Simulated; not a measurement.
### 1T-IrSeTe monolayer in a perpendicular field

The cell holds 3 atoms: 1 Te, 1 Ir and 1 Se. Cell: a = 3.724 Å, b = 3.724 Å, c = 20.843 Å, α = 90.0°, β = 90.0°, γ = 120.0°. Vacuum lies along c.

```yaml
method: plane-wave DFT, PBE-D3(BJ), built-in PAW (set soft_1); PAW set soft_1 (and 1 further level or step)
program: unnamed code
settings_of_one_run: cutoff 420 eV, 18×18×1 k-mesh, smearing width 0.02585 eV, 1 layers, stack 1T-IrSeTe monolayer, PAW set soft 1
cost: 4 runs, 2.4 min in all on 4 threads of Arm Neoverse V1, shared host (the runs of this entry)
notes: The program’s warnings: xc potential rough in thin density. There is no gap over 0.03 eV, with or without the field. The first relaxation ran with spin and lost its moment, and the later runs have none; other magnetic states were not tried. Spin-orbit coupling is left out, which matters for the bands of elements this heavy.
gap_without_field: none
work_function_upper_face: 4.92 eV
step_between_the_vacuum_levels: 0.195 eV
equivalent_conductor_thickness_atoms_held: 5.35 Å
```

The induced dipole equals that of a perfect conductor 5.35 Å thick, while the outer atoms lie 2.84 Å apart. The two faces differ: the vacuum level above lies 0.20 eV higher than the one below.

[Logs are printed without paths, hosts, clocks, repeated set-up lines and the standing remarks that a program may print on its own settings, such as how far it seeks lower states.]

[Hosts, paths, dates, database ids (printed as entryN), source tags and the programs' standing remarks are cut or masked in the printed files.]

[Maps of the electrostatic potential energy from the program leave out the sawtooth potential of an applied field or a dipole correction, so their vacuum need not be flat; planar profiles and work functions include it.]
